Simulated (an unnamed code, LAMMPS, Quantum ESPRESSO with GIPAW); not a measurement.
# Melt-quench, DFT and GIPAW on a model lanthanum aluminosilicate glass, part 3 of 3

LAMMPS, the unnamed code and Quantum ESPRESSO with GIPAW; PBE.

So far. Step 1 (Making the glass): After the quench: divalent ions replaced, three for two, by La3. Step 3 (Electric field gradients): The largest coupling is 107.2 MHz, on La9 (La[7]).

### Step 5. Shieldings

Level of this step: DFT, PBE, plane-wave PAW (pslibrary 1.0.0 recipes), scalar-relativistic, GIPAW shieldings (Quantum ESPRESSO with GIPAW).

A weak, long-wave magnetic field induces currents, and the field that they make at each nucleus is its shielding.

The input, nmr.in:

```
&inputgipaw
  job = 'nmr'
  prefix = 'x'
  tmp_dir = './tmp/'
  restart_mode = 'from_scratch'
  verbosity = 'low'
  q_gipaw = 0.01
  spline_ps = .true.
  conv_threshold = 1.0d-12
  use_nmr_macroscopic_shape = .false.
  pawproj(1) = .true.
  pawproj(2) = .true.
  pawproj(3) = .true.
  pawproj(4) = .true.
  pawproj(5) = .true.
/
```

On the command line:

```console
$ mpirun -np 4 gipaw.x -in nmr.in > nmr.out
```

The program printed:

```text
[banner, memory and clock lines left out]
[a note of our patched build left out]

     Parallelizing q-star over 1 images

     IMPORTANT: XC functional enforced from input :
     Exchange-correlation= PBE
                           (   1   4   3   4   0   0   0)
     Any further DFT definition will be discarded
     Please, verify this is what you really want

     Check: negative core charge=   -0.000001
[...]
projs nearly linearly dependent: l=0  n1,n2= 1, 2  s=  0.99388550
[...]
projs nearly linearly dependent: l=0  n1,n2= 1, 2  s=  0.99170024
[...]
alpha_pv=     75.1094 eV

     spline_ps is .false., expect some extrapolation errors

     q-space interpolation up to    90.00 Rydberg

     GIPAW job: nmr
     NMR macroscopic correction: no
[...]
Computing the magnetic susceptibility     isolve=0    ethr=  0.1000E-11
     Starting from scratch
     k-point #    1 of     1      pool #  1

     End of magnetic susceptibility calculation

     f-sum rule (1st term):
          -200.6146          0.3124          0.2479
             0.3170       -200.8832          0.2020
             0.2532          0.2072       -200.6713

     f-sum rule (2nd term):
            -3.3895          0.0041          0.0107
             0.0034         -3.3688         -0.0056
             0.0114         -0.0058         -3.3764

     f-sum rule (should be  -203.9352):
          -204.0041          0.3165          0.2586
             0.3204       -204.2520          0.1963
             0.2646          0.2014       -204.0477

[... susceptibilities left out ...]
     Contributions to the NMR chemical shifts: -------------------------------

     Macroscopic shape contribution in ppm:                    0.00
             0.0000          0.0000          0.0000
             0.0000          0.0000          0.0000
             0.0000          0.0000          0.0000

     Core contribution in ppm:

     Atom  1  Si  pos: (  0.665829  0.506104  0.852023)  core sigma:         837.79
     Atom  2  Si  pos: (  0.306106  0.931078  0.407734)  core sigma:         837.79
     Atom  3  Si  pos: (  0.151088  0.624001  0.603216)  core sigma:         837.79
     Atom  4  Si  pos: (  0.621040  0.923524  0.727570)  core sigma:         837.79
     Atom  5  Si  pos: (  0.976474  0.488261  0.285154)  core sigma:         837.79
     Atom  6  La  pos: (  0.903597  0.192276  0.643471)  core sigma:        6275.62
     Atom  7  La  pos: (  0.762419  0.214226  1.148715)  core sigma:        6275.62
     Atom  8  La  pos: (  0.926536  0.882340  0.986715)  core sigma:        6275.62
     Atom  9  La  pos: (  0.534188  0.548425  0.239617)  core sigma:        6275.62
     Atom 10  Al  pos: (  0.312936  0.157500  0.199205)  core sigma:         766.76
     Atom 11  Al  pos: (  0.388782  0.294727  0.591836)  core sigma:         766.76
     Atom 12  Ca  pos: (  0.356137  1.142717  1.062861)  core sigma:        1265.05
     Atom 13  O   pos: (  0.864598  0.412680  0.906308)  core sigma:         271.07
     Atom 14  O   pos: (  0.129279  0.658002  0.817810)  core sigma:         271.07
     Atom 15  O   pos: (  0.227312  1.135536  0.355012)  core sigma:         271.07
     Atom 16  O   pos: (  0.565395  0.532871  1.049265)  core sigma:         271.07
     Atom 17  O   pos: (  0.472421  0.946713  0.560722)  core sigma:         271.07
[...]
Atom 32  O   pos: (  0.807301  1.046562  0.700995)  core sigma:         271.07

     Bare contribution in ppm:

     Atom  1  Si  pos: (  0.665829  0.506104  0.852023)  bare sigma:         -26.10
[...]
Atom  2  Si  pos: (  0.306106  0.931078  0.407734)  bare sigma:         -25.99
[...]
Atom  3  Si  pos: (  0.151088  0.624001  0.603216)  bare sigma:         -26.02
[...]
Atom  4  Si  pos: (  0.621040  0.923524  0.727570)  bare sigma:         -25.99
[...]
Atom  8  La  pos: (  0.926536  0.882340  0.986715)  Total sigma:        3805.94
[...]
La      8    anisotropy:   -832.12    eta:    0.4988
[...]
Atom  9  La  pos: (  0.534188  0.548425  0.239617)  Total sigma:        3969.00
[...]
La      9    anisotropy:   -561.20    eta:    0.8992
[...]
Atom 10  Al  pos: (  0.312936  0.157500  0.199205)  Total sigma:         484.62
[...]
Al     10    anisotropy:     25.62    eta:    0.5507
[...]
Atom 11  Al  pos: (  0.388782  0.294727  0.591836)  Total sigma:         489.03
[...]
Al     11    anisotropy:     57.57    eta:    0.6305
[...]
Atom 12  Ca  pos: (  0.356137  1.142717  1.062861)  Total sigma:        1041.56
[...]
Ca     12    anisotropy:    -60.22    eta:    0.3476
[...]
Atom 13  O   pos: (  0.864598  0.412680  0.906308)  Total sigma:         -63.56
[...]
O      13    anisotropy:   -239.04    eta:    0.8499
[...]
Atom 14  O   pos: (  0.129279  0.658002  0.817810)  Total sigma:          -7.00
[...]
O      14    anisotropy:    377.11    eta:    0.1296
[...]
Atom 15  O   pos: (  0.227312  1.135536  0.355012)  Total sigma:         183.15
[...]
O      15    anisotropy:     55.42    eta:    0.8786
[...]
Atom 16  O   pos: (  0.565395  0.532871  1.049265)  Total sigma:         -34.59
[...]
O      16    anisotropy:    311.38    eta:    0.1165
[...]
Atom 17  O   pos: (  0.472421  0.946713  0.560722)  Total sigma:         191.37
[...]
O      17    anisotropy:     80.32    eta:    0.1039
[...]
Atom 18  O   pos: (  0.560825  0.957052  0.938867)  Total sigma:          53.19
[...]
O      18    anisotropy:    181.54    eta:    0.6035
[...]
Atom 19  O   pos: (  0.171242  0.364598  0.184356)  Total sigma:         171.58
[...]
O      19    anisotropy:    -54.56    eta:    0.4715
[...]
Atom 20  O   pos: (  0.855094  0.649905  0.187849)  Total sigma:         -25.26
[...]
O      20    anisotropy:    239.88    eta:    0.9655
[...]
Atom 21  O   pos: (  0.464965  0.235830  0.369124)  Total sigma:          96.64
[...]
O      21    anisotropy:    127.40    eta:    0.3465
[...]
Atom 22  O   pos: (  0.378349  0.824000  0.225861)  Total sigma:          -7.04
[...]
O      22    anisotropy:    301.01    eta:    0.2074
[...]
Atom 23  O   pos: (  0.130047  0.820378  0.492335)  Total sigma:         178.13
[...]
O      23    anisotropy:     65.40    eta:    0.3537
[...]
Atom 24  O   pos: (  1.001825  0.547856  0.504771)  Total sigma:         162.72
[...]
O      24    anisotropy:     17.39    eta:    0.8737
[...]
Atom 25  O   pos: (  0.689497  0.699361  0.734373)  Total sigma:         154.92
[...]
O      25    anisotropy:     40.66    eta:    0.7953
[...]
Atom 26  O   pos: (  1.010278  1.181410  1.042768)  Total sigma:        -393.96
[...]
O      26    anisotropy:    298.37    eta:    0.8469
[...]
Atom 27  O   pos: (  0.348735  0.534901  0.544320)  Total sigma:         121.70
[...]
O      27    anisotropy:     96.10    eta:    0.9180
[...]
Atom 28  O   pos: (  0.841455  0.309251  0.303580)  Total sigma:         -26.22
[...]
O      28    anisotropy:    195.96    eta:    0.9191
[...]
Atom 29  O   pos: (  0.589735  0.333357  0.724501)  Total sigma:         119.61
[...]
O      29    anisotropy:   -102.93    eta:    0.2727
[...]
Atom 30  O   pos: (  0.295121  1.312581  0.798070)  Total sigma:         -70.25
[...]
O      30    anisotropy:    299.00    eta:    0.2325
[...]
Atom 31  O   pos: (  0.453255  0.170250  1.127549)  Total sigma:        -117.48
[...]
O      31    anisotropy:    399.63    eta:    0.2787
[...]
Atom 32  O   pos: (  0.807301  1.046562  0.700995)  Total sigma:         -15.52
[...]
O      32    anisotropy:    116.78    eta:    0.5843
[...]
```

This build of gipaw.x prints that it isn't audited and that its numbers are no references by themselves.

The f-sum rule, a check on cutoff and mesh, is missed by at most 0.32 electrons on its diagonal, or 0.010 an atom. Its off-diagonal terms don't vanish on a single k-point.

A miss over 0.008 electrons an atom is taken as too large, so these shieldings are not used. Thin k sampling, cutoff and PAW data all enter the sum rule, and none was varied here.

### Step 6. Sites, surroundings and quadrupolar couplings

The field gradients don't hang on that run, so they can still be read by class. Neighbours count within bond cut-offs, each next neighbour once. C_Q is for 27Al, 17O, 43Ca and 139La.

| atom | surroundings | further | mean bond (Å) | bridge angle (°) | C_Q (MHz) | η_Q |
| --- | --- | --- | --- | --- | --- | --- |
| Si1 | Q2 | next 1 Al, 1 Si | 1.650 | 139 | - | - |
| Si2 | Q3 | next 1 Al, 2 Si | 1.641 | 137 | - | - |
| Si3 | Q3 | next 1 Al, 2 Si | 1.640 | 123 | - | - |
| Si4 | Q2 | next 2 Si | 1.653 | 156 | - | - |
| Si5 | Q2 | next 1 Al, 1 Si | 1.648 | 129 | - | - |
| La6 | La[7] | - | 2.566 | - | 66.4 | 0.84 |
| La7 | La[6] | - | 2.576 | - | 89.6 | 0.45 |
| La8 | La[6] | - | 2.511 | - | 98.7 | 0.63 |
| La9 | La[7] | - | 2.582 | - | 107.2 | 0.60 |
| Al10 | Al[4] | next 1 Al, 2 Si | 1.787 | 123 | 11.33 | 0.40 |
| Al11 | Al[4] | next 1 Al, 2 Si | 1.776 | 125 | -9.44 | 0.92 |
| Ca12 | Ca[5] | - | 2.343 | - | 2.37 | 0.38 |
| O13 | non-bridging Si-O | near 2 La | 1.651 | - | -2.39 | 0.22 |
| O14 | non-bridging Si-O | near 1 La | 1.593 | - | -3.23 | 0.26 |
| O15 | bridging Al-O-Si | near 1 La | 1.718 | 118 | -3.20 | 0.64 |
| O16 | non-bridging Si-O | near 2 La | 1.627 | - | -3.22 | 0.33 |
| O17 | bridging Si-O-Si | - | 1.646 | 169 | -6.73 | 0.03 |
| O18 | non-bridging Si-O | near 1 Ca, 1 La | 1.622 | - | -3.04 | 0.90 |
| O19 | bridging Al-O-Si | near 1 La | 1.739 | 129 | -4.40 | 0.45 |
| O20 | non-bridging Si-O | near 2 La | 1.637 | - | -2.95 | 0.38 |
| O21 | bridging Al-O-Al | near 1 La | 1.765 | 122 | 2.18 | 0.79 |
| O22 | non-bridging Si-O | near 1 Ca, 1 La | 1.628 | - | -2.99 | 0.33 |
| O23 | bridging Si-O-Si | - | 1.645 | 123 | -4.82 | 0.60 |
| O24 | bridging Si-O-Si | near 1 La | 1.674 | 128 | -4.92 | 0.71 |
| O25 | bridging Si-O-Si | near 1 La | 1.685 | 143 | -5.95 | 0.22 |
| O26 | free O | near 1 Ca, 3 La | 2.430 | - | -0.91 | 0.96 |
| O27 | bridging Al-O-Si | near 1 La | 1.725 | 118 | 3.44 | 0.74 |
| O28 | non-bridging Si-O | near 3 La | 1.642 | - | -2.24 | 0.39 |
| O29 | bridging Al-O-Si | near 1 La | 1.721 | 134 | -3.78 | 0.41 |
| O30 | non-bridging Al-O | near 1 Ca, 1 La | 1.743 | - | -1.80 | 0.20 |
| O31 | non-bridging Al-O | near 1 Ca, 1 La | 1.765 | - | -2.18 | 0.36 |
| O32 | non-bridging Si-O | near 2 La | 1.640 | - | -3.62 | 0.63 |

### Step 7. Outcome

* non-bridging anions per network cation: 1.43
* 27Al, Al with 4 neighbours: 2 atoms, mean P_Q 11.16 MHz
* 17O, free O: 1 atom, mean P_Q 1.05 MHz
* 17O, non-bridging Al-O: 2 atoms, mean P_Q 2.02 MHz
* 17O, non-bridging Si-O: 8 atoms, mean P_Q 3.08 MHz
* 17O, bridging Al-O-Al: 1 atom, mean P_Q 2.39 MHz
* 17O, bridging Al-O-Si: 4 atoms, mean P_Q 3.89 MHz
* 17O, bridging Si-O-Si: 4 atoms, mean P_Q 5.79 MHz
* 43Ca, Ca with 5 neighbours: 1 atom, mean P_Q 2.43 MHz
* 139La, La with 6 neighbours: 2 atoms, mean P_Q 98.84 MHz
* 139La, La with 7 neighbours: 2 atoms, mean P_Q 93.63 MHz

The shieldings were not obtained, since the f-sum rule is missed by 0.32 electrons; the structure and its quadrupolar couplings stand. Non-bridging oxygens have smaller couplings than bridging ones (mean P_Q 2.9 against 4.6 MHz), as their bonds to the modifiers are more ionic. Al-O-Si bridges have a mean P_Q of 3.9 MHz and Si-O-Si bridges 5.8 MHz, the drop that parts them in ¹⁷O MQMAS. The cell grew by 3.9 % in volume. The shares of structural units belong to this one small cell, cooled at 20 K/ps, and are not those of a real glass; strain and the lack of motion tend to raise C_Q of tetrahedral and modifier sites. The swapped cations sit on sites inherited from the quenched model, so the network has not adjusted to them beyond a local relaxation. Non-bridging oxygen on aluminium is rare in real glasses unless modifiers are in large excess, and a fast quench makes more of it. In tests on four oxide crystals this set-up gave field gradients 4 to 9 % above those of a second PAW code at oxygen, and 6 % below at Al in corundum.

[Banner, clock, file and message-heading lines were taken out of the pw.x and gipaw.x logs.]

[Logs are printed without paths, hosts, clocks, repeated set-up lines and the standing remarks that a program may print on its own settings, such as how far it seeks lower states.]

[Hosts, paths, dates, database ids (printed as entryN), source tags and the programs' standing remarks are cut or masked in the printed files.]

[Where a shifted k mesh is named, it is that of the shielding runs; field gradients and relaxations by the unnamed code can have run on the unshifted mesh.]

[This study's Quantum ESPRESSO runs used a patched development version (8.0dev).]
